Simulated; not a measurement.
**Sensitivity of the G0W0 gap of In2S3 (alpha (ferroelectric) quintuple layer)**

A base run on In2S3 (alpha (ferroelectric) quintuple layer), then changed inputs.

Program: an electronic-structure code. Level of theory: G0W0 on PBE, plane waves, PAW. Results are calculated unless marked as measured.

## (1) The structure

The cell holds 5 atoms: 3 S and 2 In. Its edges and angles: a = 3.928 Å, b = 3.928 Å, c = 36.000 Å, α = 90.0°, β = 90.0°, γ = 120.0°. Vacuum lies along c.

The structure was relaxed with PBE. The runs that relaxed it are not among those shown. The default PAW set here is soft_2. Its files were made with PBE. The Coulomb interaction is cut off across the vacuum.

## (2) The base run: 6×6×1 mesh, 266 empty bands, screening to 39 eV

Now the one-shot GW correction: screening in the RPA, then the self-energy of the levels asked for.

input.yaml

```yaml
crystal:
  lattice:
    - [3.9280832381, 0.0, 0.0]
    - [-1.9640416191, 3.4018198724, 0.0]
    - [0.0, 0.0, 36.0]
  atoms:
    - { symbol: S, position: [0.0, 0.0, 0.5887208904] }
    - { symbol: In, position: [0.3333333333, 0.6666666667, 0.5569093653] }
    - { symbol: S, position: [0.3333333333, 0.6666666667, 0.489955579] }
    - { symbol: In, position: [0.6666666667, 0.3333333333, 0.4447571059] }
    - { symbol: S, position: [0.0, 0.0, 0.4112791096] }
  periodic: [true, true, false]
kpoints:
  mp_grid: { grid: [6, 6, 1] }
hamiltonian:
  xc: pbe
scf:
  occupations: { method: fixed }
gw:
  n_empty_bands: 266
  ecut_chi: 39.0
  qp_bands: [v2, c2]
  qp_kpoints: band_edges
  screening: { model: contour_deformation }
```

Run with:

```console
> dft run input.yaml --threads 8 --pin off --max-ram 17510MiB --backend cpu --events-out ev --progress --plain --runs-dir out
```

Numbers of over 12 decimals in the logs are rounded to 6 here.

The log of the run:

```text
Engine: dft, x86_64-unknown-linux-gnu
Pseudopotentials: kind: paw
Pseudopotential: S, paw, valence charge 6, recommended cutoff 420 eV (normal), S.paw
Pseudopotential: In, paw, valence charge 13, recommended cutoff 420 eV (normal), In.paw
Functional definition: PBE
  parameter kappa = 0.804
  parameter beta = 0.066725
  exchange = pbe_x(kappa = kappa, mu = beta*pi^2/3)
  correlation = pbe_c(beta = beta)
Crystal: 5 atoms, lattice volume = 481.055 Å³
Basis set: ecut = 420 eV, 9529 PW (Γ)
Bands: 27, of which v1, the nominal top of the filled ones, is band 22 counted from 1 (21 counted from 0)
Symmetry: 6 space group operations
Space group: P3m1 (ITA 156), of the structure as read, at distance tolerance 7.8e-5 Å
k-points: 7 of 36 (time reversal used)
Non-local potential: S, projectors of the file, l = 0: 2, l = 1: 2, l = 2: 2
Non-local potential: In, projectors of the file, l = 0: 2, l = 1: 2, l = 2: 2, l = 3: 2
PAW form: soft (Blöchl's): semilocal exchange-correlation on the pseudo side does not see the compensation charge
PAW one-centre angular grid: S, 110 points (default); XC on 64 Gauss nodes
PAW one-centre angular grid: In, 590 points (default); XC on 64 Gauss nodes
Initial density: superposition of atomic densities (neutral atoms: chi_scale 0, normalization atom), corrected by the library's trained network
Initial wavefunctions: pseudopotential atomic-orbital guess
Functional: x = pbe(κ = 0.804, μ = 0.219515), c = pbe(β = 0.066725)
SCF iter   1: F=—  HF=-13904.572813 eV  |F-HF|=—  |Δ(HF+E_count)|=         —  Δρ=7.00e-4  dr2=7.18e-3  ethr=1.77e-3  ⟨swp⟩=7.1  Hψ=939  notcnv=0  defer=21
preconditioner: auto → Resta (q_TF=auto, 1.831 Å⁻¹)  ε∞=1.7  [insulator: Δε(μ)=1.194 eV  Ē_g=13.001 eV  n_scr=20 (ndim 8)  ℏωp=11.2 eV  f_vac=0.723  ε∞_Penn≈1.7  vacuum switching on, ρ_ref=1.2e-2 e/Å³]
SCF iter   2: F=—  HF=-13904.574934 eV  |F-HF|=—  |Δ(HF+E_count)|=   2.12e-3  Δρ=5.58e-4  dr2=1.44e-2  ethr=1.63e-5  ⟨swp⟩=4.3  Hψ=604  notcnv=0  defer=21
SCF iter   3: F=—  HF=-13904.573802 eV  |F-HF|=—  |Δ(HF+E_count)|=   1.13e-3  Δρ=2.55e-4  dr2=1.96e-3  ethr=1.63e-5  ⟨swp⟩=3.6  Hψ=248  notcnv=0  defer=21
SCF iter   4: F=—  HF=-13904.573952 eV  |F-HF|=—  |Δ(HF+E_count)|=   1.50e-4  Δρ=1.00e-4  dr2=1.50e-4  ethr=4.44e-6  ⟨swp⟩=2.0  Hψ=227  notcnv=0  defer=21
SCF iter   5: F=—  HF=-13904.574115 eV  |F-HF|=—  |Δ(HF+E_count)|=   1.62e-4  Δρ=5.26e-5  dr2=2.34e-5  ethr=3.42e-7  ⟨swp⟩=3.4  Hψ=361  notcnv=0  defer=21
SCF iter   6: F=—  HF=-13904.574138 eV  |F-HF|=—  |Δ(HF+E_count)|=   2.30e-5  Δρ=2.53e-5  dr2=2.83e-6  ethr=5.31e-8  ⟨swp⟩=2.6  Hψ=307  notcnv=0  defer=21
SCF iter   7: F=—  HF=-13904.574140 eV  |F-HF|=—  |Δ(HF+E_count)|=   2.52e-6  Δρ=6.83e-6  dr2=2.77e-7  ethr=6.42e-9  ⟨swp⟩=3.1  Hψ=426  notcnv=0  defer=21
[...]
E sigma→0 (E₀):  -13904.574140 eV
Fermi energy:    -6.335244 eV
--- Per-component energies (eV) ---
  E_band       = -667.660134
  E_kinetic    = 803.993774
  E_local      = -85674.623570  (includes V_loc(G=0)·N_el)
  E_nonlocal   = 823.069591
  E_hartree    = 42232.889160
  E_xc         = -718.751633
  E_vxc        = -456.921710  (∫ρ·V_xc dr)
  E_paw        = -10115.625581  (= ΣΔE_a)
  E_vpaw       = -628.946530  (= ΣTr[D̂ρ^β])
  E_aug_tail   = 0.000057  (compensation charges beyond the density's cutoff)
  E_ewald      = 38744.474062
  E_smearing   = -0.000000  (= −TS)
  E_closure    = -0.000000  (closes the sum)
  Σ components = -13904.574140   (vs F -13904.574140, Δ=0.00e0)
--- Band table (eV; the first three rows and the last of 7) ---
  k-point 0: bands = [... 18 lower, -6.7152, -6.7152, -6.4116, -6.4116, -5.1724, -3.7083, -2.0898 (-2.0898°), -1.1166, ... 1 higher]
  k-point 1: bands = [... 18 lower, -7.2446, -7.1597, -6.7778, -6.3352, -4.3411, -3.0722, -2.0055 (-2.0055°), -1.2302, ... 1 higher]
  k-point 2: bands = [... 18 lower, -7.8755, -7.7443, -6.8059, -6.4055, -4.0617, -3.4858, -2.6836, -0.9171, ... 1 higher]
  k-point 6: bands = [... 18 lower, -8.3576, -8.2989, -7.6717, -6.4844, -3.4069, -3.2731, -1.8683, -0.9536, ... 1 higher]
  ° read free of the cell's end (the report's vacuum.weakly_bound_levels)
--- G₀W₀: contour deformation, 6 samples at zero and on the imaginary axis and 2 off it, 36 q-points, 266 empty bands' worth ---
  eigenvalues of the whole cell's RPA ε∞ on this k-mesh (on a slab, of 1 + 4πα/V) = 1.2108, 2.5428, 2.5428; static W/v taken at q = 0 is 0.559739
  bands read: the sum over 288 bands ends inside a degenerate multiplet in 1 slot, whose members it reads at an even weight; the widest, k=0: bands 288 to 289 (counted from 1) at 1/2 each
  gw.qp_kpoints: band_edges: 7 of 7 stored k-points solved, in 1 pass; an edge of the gap read off the rows below is read off those points alone
  `?` marks the rows in doubt; gw_qp.tsv's column doubts and the gw_qp event give each row's grounds
    ik  band        ε_KS         Σx   Σc(E_QP)       V_xc       Z   E_QP_lin       E_QP  E_QP is
     0    21     -6.4116   -18.6036     2.3398   -15.9678  0.7330    -6.7101    -6.7076  root
     0    22     -6.4116   -18.6036     2.3398   -15.9678  0.7330    -6.7101    -6.7076  root
     0    23     -5.1724   -10.1084    -2.6202   -13.5600  0.7760    -4.3243    -4.3410  root
     0    24     -3.7083   -10.0136    -3.0759   -14.0154  0.7767    -2.7590    -2.7823  root
     1    21     -6.7778   -17.5937     2.5760   -14.6386  0.7191    -7.1624    -7.1568  root
     1    22     -6.3352   -18.4428     2.3569   -15.7884  0.7361    -6.6352    -6.6327  root
     1    23     -4.3411   -10.5877    -2.9071   -14.4802  0.7666    -3.3248    -3.3556  root
     1    24     -3.0722   -10.4096    -3.2420   -14.6863  0.7625    -1.9977    -2.0374  root
[...]
5    24     -3.3843    -9.5928    -3.1883   -13.7563  0.7653    -2.3756    -2.4092  root
     6    21     -7.6717   -17.7181     2.4497   -14.8820  0.7210    -8.0655    -8.0581  root
     6    22     -6.4844   -17.7127     2.6178   -14.7092  0.7179    -6.8756    -6.8702  root
     6    23     -3.4069    -8.8272    -3.1515   -12.8605  0.7705    -2.5005    -2.5251  root
     6    24     -3.2731   -10.5175    -3.4349   -15.1146  0.7577    -2.0429    -2.1109  root ?
[key lines of the parts left out:]
SCF converged after 8 iterations
Free energy (F): -13904.574140 eV
```

Wall time 48 s (8 threads of Intel Xeon 6975P-C (Granite Rapids), shared host); peak memory 5.6 GiB; 5.4 min of CPU time.

Numbers from this step:

```
bands summed                                 : 288
plane waves in the screening matrix          : 217
q-points in the mesh                         : 36
G0W0 gap on the mesh                         : 2.292 eV
k of the valence top                         : 0, 0.1667, 0
k of the conduction bottom                   : 0, 0, 0
starting gap on the mesh                     : 1.163 eV
Z at the valence top                         : 0.7361
Z at the conduction bottom                   : 0.7760
least direct G0W0 gap on the computed points : 2.367 eV
```

The gap on the mesh goes from 1.16 eV to 2.29 eV, a correction of +1.13 eV. Between the two edge states, bare exchange in place of the xc potential would open the gap by 6.11 eV, and correlation takes back 4.98 eV.

## (3) Variant: frequency model

Changes to input.yaml since step 2:

```diff
@@ -23,2 +23,2 @@
   qp_kpoints: band_edges
-  screening: { model: contour_deformation }
+  screening: { model: godby_needs }
```

The log of the run:

```text
[...]
Crystal: 5 atoms, lattice volume = 481.055 Å³
Basis set: ecut = 420 eV, 9529 PW (Γ)
Bands: 27, of which v1, the nominal top of the filled ones, is band 22 counted from 1 (21 counted from 0)
[... 1 set-up line as in the run before ...]
[...]
k-points: 7 of 36 (time reversal used)
[...]
SCF iter   1: F=—  HF=-13904.572813 eV  |F-HF|=—  |Δ(HF+E_count)|=         —  Δρ=7.00e-4  dr2=7.18e-3  ethr=1.77e-3  ⟨swp⟩=7.1  Hψ=939  notcnv=0  defer=21
[...]
SCF iter   8: F=-13904.574140 eV  HF=-13904.574140 eV  |F-HF|=4.34e-9  |Δ(HF+E_count)|=   7.61e-8  Δρ=2.02e-6  dr2=2.87e-8  ethr=2.27e-10  ⟨swp⟩=19.0  Hψ=1098  notcnv=0
SCF 1 converged in 8 iterations: F = -13904.574140 eV  dr2 = 2.87e-8
[...]
NSCF: frozen V_eff on 7 k-points
G₀W₀ screening: q 1/7
[... further progress lines ...]
SCF converged after 8 iterations
Free energy (F): -13904.574140 eV
[...]
Internal energy: -13904.574140 eV  (E = F + TS)
E sigma→0 (E₀):  -13904.574140 eV
Fermi energy:    -6.335244 eV
[...]
--- Band table (eV; the first three rows and the last of 7) ---
  k-point 0: bands = [... 18 lower, -6.7152, -6.7152, -6.4116, -6.4116, -5.1724, -3.7083, -2.0898 (-2.0898°), -1.1166, ... 1 higher]
  k-point 1: bands = [... 18 lower, -7.2446, -7.1597, -6.7778, -6.3352, -4.3411, -3.0722, -2.0055 (-2.0055°), -1.2302, ... 1 higher]
  k-point 2: bands = [... 18 lower, -7.8755, -7.7443, -6.8059, -6.4055, -4.0617, -3.4858, -2.6836, -0.9171, ... 1 higher]
  k-point 6: bands = [... 18 lower, -8.3576, -8.2989, -7.6717, -6.4844, -3.4069, -3.2731, -1.8683, -0.9536, ... 1 higher]
  ° read free of the cell's end (the report's vacuum.weakly_bound_levels)
--- G₀W₀: ω_p = 23.6780 eV, 36 q-points, 266 empty bands' worth ---
[...]
GN-PPA: 706640/2512243 pairs with Re ω̃² < 0 across q-mesh
[...]
0    21     -6.4116   -18.6036     2.3338   -15.9678  0.7737    -6.7144    -6.7136  root
     0    22     -6.4116   -18.6036     2.3338   -15.9678  0.7737    -6.7144    -6.7136  root
     0    23     -5.1724   -10.1084    -2.5805   -13.5600  0.8037    -4.2962    -4.3012  root
     0    24     -3.7083   -10.0136    -3.0229   -14.0154  0.8082    -2.7222    -2.7293  root
     1    21     -6.7778   -17.5937     2.5377   -14.6386  0.7721    -7.1969    -7.1952  root
     1    22     -6.3352   -18.4428     2.3518   -15.7884  0.7760    -6.6387    -6.6379  root
     1    23     -4.3411   -10.5877    -2.8362   -14.4802  0.7976    -3.2764    -3.2847  root
     1    24     -3.0722   -10.4096    -3.1461   -14.6863  0.8002    -1.9312    -1.9416  root
[...]
6    21     -7.6717   -17.7181     2.3916   -14.8820  0.7740    -8.1181    -8.1161  root
     6    22     -6.4844   -17.7127     2.5885   -14.7092  0.7695    -6.9013    -6.8995  root
     6    23     -3.4069    -8.8272    -3.1008   -12.8605  0.8041    -2.4671    -2.4744  root
     6    24     -3.2731   -10.5175    -3.3037   -15.1146  0.7958    -1.9653    -1.9797  root
```

Elapsed: 68 s, on 8 threads; peak memory 6.2 GiB.

The G0W0 gap on the mesh is 2.337 eV.

Against the base:

```
        setting                 base       variant
frequency model  contour deformation  plasmon pole
```

```
                                    quantity  variant   base
                    starting gap on the mesh    1.163  1.163
                        G0W0 gap on the mesh    2.337  2.292
least direct G0W0 gap on the computed points    2.412  2.367
                        Z at the valence top    0.776  0.736
                  Z at the conduction bottom    0.804  0.776
```

## (4) Results

```json
{"base": "2.29 eV, 48 s", "frequency model": "2.34 eV, 68 s"}
```

In words: Frequency model: the gap moves by +0.04 eV. All runs here use a coarse mesh and modest cutoffs; they test settings and are not final values. Mesh or cutoff lie under what a gap needs, so these runs test behaviour and cost; their gaps are not to be quoted. The mesh in the plane is coarse for a sheet; gap and any exciton binding can still move on denser ones. The many-body steps are scalar-relativistic: spin-orbit coupling is not in them.

[Paths, hosts, dates, memory and timing lines, banners, echoed tables and standing remarks are left out of the program output.]

[Logs are printed without paths, hosts, clocks, repeated set-up lines and the standing remarks that a program may print on its own settings, such as how far it seeks lower states.]

[Runs of the session that timed out or met a known fault of the program may be left out.]

[Cells called generated may have been cut or substituted from an entry of the Crystallography Open Database or the Materials Project.]

[Hosts, paths, dates, database ids (printed as entryN), source tags and the programs' standing remarks are cut or masked in the printed files.]
